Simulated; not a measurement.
## GaAs (model cell, started as rocksalt type): phonon inputs changed

Wanted: the effect of changed and faulty phonon settings on GaAs (model cell, started as rocksalt type).

Calculated with an electronic-structure code; DFT PBE, scalar-relativistic, plane waves, PAW; PAW set soft_1.

The structure was built from a prototype and need not be the compound's stable phase.

## 1. The structure

The structure is cubic, space group Fm-3m (No. 225). The conventional cell has a = 5.391 Å, b = 5.391 Å, c = 5.391 Å, α = 90.00°, β = 90.00°, γ = 90.00°. Ga has 6 As at 2.70 Å nearest. As has 6 Ga at 2.70 Å nearest. Farther neighbours are not listed.

## 2. Zone-centre response

The cell comes from relaxations at this level that are not shown. The zone centre comes first: it holds the modes that light can see, as far as symmetry allows. No field response is asked, since the mesh shows no gap.

input.yaml reads:

```yaml
crystal:
  lattice:
    - [0.0, 2.6955587339, 2.6955587339]
    - [2.6955587339, 0.0, 2.6955587339]
    - [2.6955587339, 2.6955587339, 0.0]
  atoms:
    - { symbol: Ga, position: [0.0, 0.0, 0.0] }
    - { symbol: As, position: [0.5, 0.5, 0.5] }
kpoints:
  mp_grid: { grid: [16, 16, 16] }
hamiltonian:
  xc: pbe
  pseudopotentials: { kind: paw, paw: { folder: soft_1 } }
scf:
  occupations: { method: methfessel_paxton, width: 0.2 }
output:
  eigenvalues: true
phonons:
  method: dfpt
```

Launch:

```console
dft run input.yaml --threads 4 --pin off --max-ram 10240MiB --backend cpu --events-out ev --progress --plain --runs-dir out
```

Numbers of over 12 decimals in the logs are rounded to 6 here.

Output:

```text
Engine: dft, x86_64-unknown-linux-gnu
Pseudopotentials: kind: paw
Pseudopotential: Ga, paw, valence charge 13, recommended cutoff 420 eV (normal), soft_1/Ga.paw
Pseudopotential: As, paw, valence charge 15, recommended cutoff 420 eV (normal), soft_1/As.paw
Functional definition: PBE
  parameter kappa = 0.804
  parameter beta = 0.066725
  exchange = pbe_x(kappa = kappa, mu = beta*pi^2/3)
  correlation = pbe_c(beta = beta)
Crystal: 2 atoms, lattice volume = 39.172 Å³
Basis set: ecut = 420 eV, 749 PW (Γ), exchange–correlation on 54×54×54 points (8 copies of the dense FFT grid, shifted against one another)
Bands: 18, of which v1, the nominal top of the filled ones, is band 14 counted from 1 (13 counted from 0)
Symmetry: 48 space group operations
k-points: 349 of 4096 (irreducible under 8 space group operations, time reversal used)
Non-local potential: Ga, projectors of the file, l = 0: 2, l = 1: 2, l = 2: 3, l = 3: 1
Non-local potential: As, projectors of the file, l = 0: 2, l = 1: 2, l = 2: 3, l = 3: 1
PAW form: soft (Blöchl's): semilocal exchange-correlation on the pseudo side does not see the compensation charge
PAW one-centre angular grid: Ga, 590 points (default); XC on 64 Gauss nodes
PAW one-centre angular grid: As, 590 points (default); XC on 64 Gauss nodes
Initial density: superposition of atomic densities (chi_scale 0.1, normalization cell, long waves kept (reshape's long-wave potential 0.00 eV rms))
Initial wavefunctions: pseudopotential atomic-orbital guess
Functional: x = pbe(κ = 0.804, μ = 0.219515), c = pbe(β = 0.066725)
SCF iter   1: F=—  HF=-8639.272105 eV  |F-HF|=—  |Δ(HF+E_count)|=         —  Δρ=3.54e-2  dr2=2.01e-1  ethr=3.10e-3  ⟨swp⟩=5.0  Hψ=28332  notcnv=0
preconditioner: auto → Kerker (q_TF=auto, 2.580 Å⁻¹)  [metal: Δε(μ)=0.025 eV  Ē_g=15.549 eV  σ=0.200 eV  W_gap=0.11  n_scr=14 (ndim 8)  ℏωp=25.2 eV  f_vac=0.000  D(μ)=1.12/eV (n_scr^D=8)]
SCF iter   2: F=—  HF=-8639.239317 eV  |F-HF|=—  |Δ(HF+E_count)|=   3.28e-2  S|Δr|=    0.00e0  Δρ=1.98e-2  dr2=6.75e-2  ethr=7.17e-4  ⟨swp⟩=2.0  Hψ=10168  notcnv=0
SCF iter   3: F=—  HF=-8639.224099 eV  |F-HF|=—  |Δ(HF+E_count)|=   1.52e-2  S|Δr|=    0.00e0  Δρ=2.85e-3  dr2=2.71e-3  ethr=2.41e-4  ⟨swp⟩=3.0  Hψ=12412  notcnv=0
SCF iter   4: F=—  HF=-8639.222273 eV  |F-HF|=—  |Δ(HF+E_count)|=   1.83e-3  S|Δr|=    0.00e0  Δρ=1.61e-3  dr2=6.90e-4  ethr=9.66e-6  ⟨swp⟩=2.0  Hψ=11183  notcnv=0
SCF iter   5: F=—  HF=-8639.223063 eV  |F-HF|=—  |Δ(HF+E_count)|=   7.90e-4  S|Δr|=    0.00e0  Δρ=4.41e-4  dr2=8.68e-5  ethr=2.46e-6  ⟨swp⟩=2.0  Hψ=11068  notcnv=0
SCF iter   6: F=—  HF=-8639.223037 eV  |F-HF|=—  |Δ(HF+E_count)|=   2.61e-5  S|Δr|=    0.00e0  Δρ=2.51e-4  dr2=2.72e-5  ethr=3.10e-7  ⟨swp⟩=2.0  Hψ=11199  notcnv=0
SCF iter   7: F=—  HF=-8639.223062 eV  |F-HF|=—  |Δ(HF+E_count)|=   2.55e-5  S|Δr|=    0.00e0  Δρ=8.28e-5  dr2=3.01e-6  ethr=9.70e-8  ⟨swp⟩=2.1  Hψ=9672  notcnv=0
SCF iter   8: F=—  HF=-8639.223063 eV  |F-HF|=—  |Δ(HF+E_count)|=   8.64e-7  S|Δr|=    0.00e0  Δρ=2.09e-5  dr2=2.08e-7  ethr=1.07e-8  ⟨swp⟩=2.0  Hψ=11195  notcnv=0
SCF iter   9: F=—  HF=-8639.223063 eV  |F-HF|=—  |Δ(HF+E_count)|=   6.21e-8  S|Δr|=    0.00e0  Δρ=3.74e-6  dr2=6.28e-9  ethr=7.44e-10  ⟨swp⟩=2.1  Hψ=11165  notcnv=0
SCF iter  10: F=—  HF=-8639.223063 eV  |F-HF|=—  |Δ(HF+E_count)|=   1.42e-9  S|Δr|=    0.00e0  Δρ=7.85e-7  dr2=1.29e-10  ethr=2.24e-11  ⟨swp⟩=2.0  Hψ=11197  notcnv=0
SCF iter  11: F=-8639.223063 eV  HF=-8639.223063 eV  |F-HF|=3.64e-12  |Δ(HF+E_count)|=  3.46e-11  S|Δr|=    0.00e0  Δρ=1.10e-7  dr2=3.29e-12  ethr=1.00e-12  ⟨swp⟩=4.1  Hψ=32182  notcnv=0
SCF 1 converged in 11 iterations: F = -8639.223063 eV  dr2 = 3.29e-12
  greatest PAW one-centre occupation: 0.999 electrons in one spin orbital (limit 2), on the As atom at site 1 (counted from 0), in its partial waves of l = 2
DFPT response loops at Γ: preconditioner auto → Kerker (q_TF=auto, 2.580 Å⁻¹) (partly filled bands, converged f_vac=0.000); β = 1.00, the filter's whole step (`scf.mixing.beta` (0.50) is not read by the response loops under this deck's `scf.mixing.preconditioner`; to damp them name `kerker` or `kerker_dos`, under which they read `scf.mixing.beta`, and type it under 1.00, their step now; both keys bind the ground state too); Broyden in place of MSR1
SCF converged after 11 iterations
Stability not checked: this state was not tested for a lower state beside it, because cold or Methfessel-Paxton smearing, or corrected tetrahedra, fill the levels in a way that the test cannot read (fill_not_monotonic; see scf.lower_state_search)
Free energy (F): -8639.223063 eV
Harris-Foulkes:  -8639.223063 eV  (|F-HF|=3.64e-12)
Internal energy: -8639.221533 eV  (E = F + TS)
E sigma→0 (E₀):  -8639.222681 eV
Entropy (-TS):   -0.001530 eV (-0.765 meV/atom)
Fermi energy:    9.834942 eV
--- Per-component energies (eV) ---
  E_band       = -267.166487
  E_kinetic    = 207.980238
  E_local      = -3143.354738  (includes V_loc(G=0)·N_el)
  E_nonlocal   = -487.972733
  E_hartree    = 1900.095347
  E_xc         = -133.547866
  E_vxc        = -129.449325  (∫ρ·V_xc dr)
  E_paw        = -4002.350889  (= ΣΔE_a)
  E_vpaw       = -514.560363  (= ΣTr[D̂ρ^β])
  E_aug_tail   = -0.000207  (compensation charges beyond the density's cutoff)
  E_ewald      = -2980.070685
  E_smearing   = -0.001530  (= −TS)
  E_closure    = 0.000000  (closes the sum)
  Σ components = -8639.223063   (vs F -8639.223063, Δ=0.00e0)
--- Band table (eV; the first three rows and the last of 349) ---
  k-point 0: bands = [... 10 lower, -3.2445, 9.7126, 9.8783, 9.8783, 9.8783, 17.1738, 17.1738, 17.1738]
  k-point 1: bands = [... 10 lower, -3.1926, 8.6864, 9.8744, 9.8744, 10.7860, 16.7784, 16.9252, 16.9252]
  k-point 2: bands = [... 10 lower, -3.0381, 7.5245, 9.8671, 9.8671, 11.5781, 16.1251, 16.1251, 16.2176]
  k-point 348: bands = [... 10 lower, -0.0028, 4.1870, 5.5219, 5.5219, 12.1858, 13.9172, 17.4734, 17.4734]
--- Phonons (Γ-DFPT): 2 representative perturbations + reference, on 349 of 4096 k-points (Σ response iterations 6) ---
  k mesh reduced under 8 symmetry operations, with k and −k counted as one. Each operation leaves every solved perturbation unchanged. A smaller set is not used because it would not reduce the number of displacements times k-points to solve
  ASR residual: 6.457e-5 → 0.000e0 eV/Å²; symmetrization residual: 6.553e-6 eV/Å²
  ASR residual per site (eV/Å²): 6.46e-5 4.88e-5
  Γ frequencies (cm⁻¹): 0.00 0.00 0.00 107.98 107.98 107.98
  non-analytic LO–TO correction: not included (Born effective charges unavailable; polar crystals: no LO–TO splitting at Γ)
```

Run time: 12 s. Hardware: 4 threads of AMD EPYC 9R14 (Zen 4), shared host; peak memory 1.1 GiB.

Reading the cycles: dr2 is the Hartree energy of the density residual (eV), the measure of convergence; HF is the Harris–Foulkes estimate of the energy, which meets the free energy F at convergence.

Numbers from this step:

```
volume per atom                                         : 19.59 Å³
gap on the k-mesh                                       : 0 eV
sum-rule residual before enforcement                    : 6.46e-5 eV/Å²
point group                                             : m-3m
highest optical mode at the zone centre (no LO-TO term) : 108.0 cm⁻¹
lowest optical zone-centre mode                         : 108.0 cm⁻¹
```

Patterns of degenerate modes are one choice out of their space. The modes at Γ (shares of kinetic energy by element, %):

```csv
mode,frequency (cm⁻¹),symmetry,Ga %,As %
1,0.0,acoustic,48,52
2,0.0,acoustic,48,52
3,0.0,acoustic,48,52
4,108.0,T1u,52,48
5,108.0,T1u,52,48
6,108.0,T1u,52,48
```

Displacements in mode 6 (108.0 cm⁻¹), the largest set to 1:
```
Ga1  0.00  1.00  0.00
As2  0.00 -0.93  0.00
```

Before it was imposed, the acoustic sum rule was missed by 6.5e-5 eV/Å². Small misses are needed for a sound result but don't prove that mesh and cutoff are converged. The lowest optical mode is real, 108 cm⁻¹.

## 3. Response at finite wavevector

Stability and thermal properties need the whole zone. Linear response on a 4×4×4 q mesh gives force constants as far as a supercell of that size would.

input.yaml: that of step 2 with these lines changed.

```diff
@@ -19 +19,8 @@
   method: dfpt
+  qmesh: [4, 4, 4]
+  temperatures: { t_max: 1000, t_step: 50 }
+  qpath:
+    path:
+      - [[0.0, 0.0, 0.0], [0.5, 0.0, 0.5], [0.625, 0.25, 0.625]]
+      - [[0.375, 0.375, 0.75], [0.0, 0.0, 0.0], [0.5, 0.5, 0.5], [0.5, 0.25, 0.75], [0.5, 0.0, 0.5]]
+    npoints: 10
```

Output:

```text
[...]
Crystal: 2 atoms, lattice volume = 39.172 Å³
Basis set: ecut = 420 eV, 749 PW (Γ), exchange–correlation on 54×54×54 points (8 copies of the dense FFT grid, shifted against one another)
Bands: 18, of which v1, the nominal top of the filled ones, is band 14 counted from 1 (13 counted from 0)
Symmetry: 48 space group operations
k-points: 145 of 4096
[...]
SCF iter   1: F=—  HF=-8639.272112 eV  |F-HF|=—  |Δ(HF+E_count)|=         —  Δρ=3.54e-2  dr2=2.01e-1  ethr=3.10e-3  ⟨swp⟩=5.0  Hψ=11726  notcnv=0
[...]
SCF iter  11: F=-8639.223063 eV  HF=-8639.223063 eV  |F-HF|=3.64e-12  |Δ(HF+E_count)|=  3.64e-11  S|Δr|=    0.00e0  Δρ=1.09e-7  dr2=3.21e-12  ethr=1.00e-12  ⟨swp⟩=4.1  Hψ=13231  notcnv=0
SCF 1 converged in 11 iterations: F = -8639.223063 eV  dr2 = 3.21e-12
[...]
iter 1 solved again at ethr=4.21e-8 eV; its pass at ethr=3.10e-3 eV (dr2=1.18e-5 eV) is discarded
SCF iter   1: F=—  HF=-8639.223063 eV  |F-HF|=—  |Δ(HF+E_count)|=         —  Δρ=2.91e-7  dr2=1.42e-11  ethr=4.21e-8  ⟨swp⟩=2.8  Hψ=18429  notcnv=0
eigensolver tolerance schedule: the retry pair's looser diagonalisation over-reported the residual by 832384.14 of it (diagonalisation noise at an unbounded share of the residual, at the tolerance the schedule requests for it); recorded, not acted on — ethr = c·dr2/N_el stays at c = 1.0e-1
[...]
SCF iter   2: F=—  HF=-8639.223063 eV  |F-HF|=—  |Δ(HF+E_count)|=   1.10e-7  S|Δr|=    0.00e0  Δρ=2.09e-7  dr2=8.81e-12  ethr=1.00e-12  ⟨swp⟩=2.9  Hψ=12396  notcnv=0
SCF iter   3: F=-8639.223063 eV  HF=-8639.223063 eV  |F-HF|=0.00e0  |Δ(HF+E_count)|=    0.00e0  S|Δr|=    0.00e0  Δρ=1.32e-7  dr2=3.72e-12  ethr=1.00e-12  ⟨swp⟩=2.0  Hψ=6529  notcnv=0
SCF 2 converged in 3 iterations: F = -8639.223063 eV  dr2 = 3.72e-12
phonons: the bands overlap, so this run is a metal and interpolates without the dipole-dipole term. If the crystal is really an insulator or semiconductor, its LO-TO splitting is missing
NSCF: frozen V_eff on 145 k-points
[...]
DFPT response loops at q = (0, 0, 0) (fractional): preconditioner auto → Kerker (q_TF=auto, 2.580 Å⁻¹) (partly filled bands, converged f_vac=0.000); β = 1.00, the filter's whole step (`scf.mixing.beta` (0.50) is not read by the response loops under this deck's `scf.mixing.preconditioner`; to damp them name `kerker` or `kerker_dos`, under which they read `scf.mixing.beta`, and type it under 1.00, their step now; both keys bind the ground state too); Broyden in place of MSR1
[...]
SCF converged after 11 iterations
[...]
Free energy (F): -8639.223063 eV
[...]
Internal energy: -8639.221533 eV  (E = F + TS)
E sigma→0 (E₀):  -8639.222681 eV
Entropy (-TS):   -0.001530 eV (-0.765 meV/atom)
Fermi energy:    9.834942 eV
[...]
--- Band table (eV; the first three rows and the last of 145) ---
  k-point 0: bands = [... 10 lower, -3.2445, 9.7126, 9.8783, 9.8783, 9.8783, 17.1738, 17.1738, 17.1738]
  k-point 1: bands = [... 10 lower, -3.1926, 8.6864, 9.8744, 9.8744, 10.7860, 16.7784, 16.9252, 16.9252]
  k-point 2: bands = [... 10 lower, -3.0381, 7.5245, 9.8671, 9.8671, 11.5781, 16.1251, 16.1251, 16.2176]
  k-point 144: bands = [... 10 lower, -0.0028, 4.1870, 5.5219, 5.5219, 12.1858, 13.9172, 17.4734, 17.4734]
--- Phonons (Γ-DFPT): 2 representative perturbations + reference (Σ response iterations 6) ---
  ASR residual: 4.857e-5 → 0.000e0 eV/Å²; symmetrization residual: 7.659e-6 eV/Å²
  ASR residual per site (eV/Å²): 3.04e-5 4.86e-5
  Γ frequencies (cm⁻¹): 0.00 0.00 0.00 107.98 107.98 107.98
--- Phonons (arbitrary-q DFPT): 8 irreducible q on the 4×4×4 mesh ---
  q = [0.0000, 0.0000, 0.0000] (star 1, of the zone-centre solve; hermiticity 9.89e-6, symmetrization 2.01e-11): -0.00 0.00 0.00 107.98 107.98 107.98
  q = [0.0000, 0.0000, 0.2500] (star 8, 2 solved perturbations on 2176 of 4096 k-point pairs; hermiticity 4.49e-6, symmetrization 1.24e-11): 16.99 16.99 81.34 81.34 96.61 122.50
[...]
q = [0.0000, 0.2500, 0.2500] (star 6, 4 solved perturbations in 3616 linear systems a pass and spin channel, the states on 1160 of 4096 k-point pairs; hermiticity 3.70e-6, symmetrization 1.69e-12): 32.45 32.45 89.20 119.74 119.74 125.98
[...]
sum rule: each row above includes the acoustic sum rule's correction from the zone centre's row sums; it moved no ω² by more than (0.42 cm⁻¹)²
  mesh force constants: q→R imaginary residual 6.21e-18; ASR residual 4.857e-5 → 0.000e0 eV/Å²; symmetrization residual 3.109e-15 eV/Å²
  interpolated dispersion: 62 rows × 6 modes
  density of states and harmonic sums: on the 20×20×20 q-mesh, interpolated from the force constants of a 4×4×4 supercell (no non-analytic term)
  largest difference from the sums on the solved wave vectors: F 2.24e-2 eV, S 2.46e-5 and C_V 3.43e-6 eV/K
  zero-point energy: 0.036592 eV/cell   skipped modes (ω ≤ 0): 24, of them read as no rigid motion or as one in doubt: 21 (7.200e-2 modes/cell left out, lowest -36.25 cm⁻¹)   left out of the sums: 1.21e-2 of the cell's modes: C_V's classical limit lies that fraction below 3 k_B per atom; for a crystal, a wire or a layer, F and S can be off by more, and a phonons.interpolated_qmesh denser along its periods is the remedy for the sampling
```

It took 6.7 min on 4 threads; peak memory 5.9 GiB.

Numbers from this step:

| Property | Result |
| --- | --- |
| sum-rule residual before enforcement | 4.86e-5 eV/Å² |
| lowest frequency on the path | -36.25 cm⁻¹ |
| highest frequency on the path or at a solved wavevector | 168 cm⁻¹ |
| lowest mode on the q mesh (acoustic modes at Γ apart) | 16.99 cm⁻¹ |

Frequencies (cm⁻¹) solved at each irreducible wavevector; negative means imaginary. Frequencies by wavevector, by row:

```csv
q in reciprocal lattice units,star,mode 1,mode 2,mode 3,mode 4,mode 5,mode 6
0 0 0,1,0,0,0,108,108,108
0 0 0.25,8,17,17,81.3,81.3,96.6,122.5
0 0 -0.5,4,66.9,66.9,107,107,134.8,145.2
0 0.25 0.25,6,32.5,32.5,89.2,119.7,119.7,126
0 0.25 -0.5,24,59.1,88.5,99.3,109.6,131.6,155.1
0 0.25 -0.25,12,40.5,59.3,111.6,117.7,133.2,135.3
0 -0.5 -0.5,3,31.1,31.1,67.7,133.7,133.7,164.2
0.25 -0.5 -0.25,6,63.2,63.2,109,122.2,150.7,150.7
```

Symmetry leaves 8 wavevectors to solve. The lowest mode among them, the acoustic zeros apart, lies at q = (0, 0, 0.25) and is real, 17.0 cm⁻¹. Between them the interpolated path dips to 36i cm⁻¹.

## 4. Test: Raman by displacements

The change under test: Raman by displacements. Against the base run the input also has a cap on SCF iterations.

This step: DFT PBE, scalar-relativistic, plane waves, PAW.

input.yaml, the sections that differ from step 3:

```yaml
scf:
  occupations: { method: methfessel_paxton, width: 0.2 }
  max_iter: 70
phonons:
  method: fd
  supercell: [1, 1, 1]
  raman: true
# crystal, kpoints, hamiltonian, output: as in step 3
```

Output:

```text
Error: invalid value for `phonons.raman`: set with method: fd — Raman tensors are formed of the response to a field inside a basis, which finite displacements do not solve; remove raman or use method: dfpt
```

The job ended after 0.04 s (4 threads; peak memory 0.049 GiB).

The program refused the input before any cycle.

The program's message: “Error: invalid value for `phonons.raman`: set with method: fd — Raman tensors are formed of the response to a field inside a basis, which finite displacements do not solve; remove raman or use method: …”

The fault put into the input: Raman tensors asked of finite displacements.

(Continued in part 2 of 2.)

[Logs are printed without paths, hosts, clocks, repeated set-up lines and the standing remarks that a program may print on its own settings, such as how far it seeks lower states.]

[Hosts, paths, dates, database ids (printed as entryN), source tags and the programs' standing remarks are cut or masked in the printed files.]
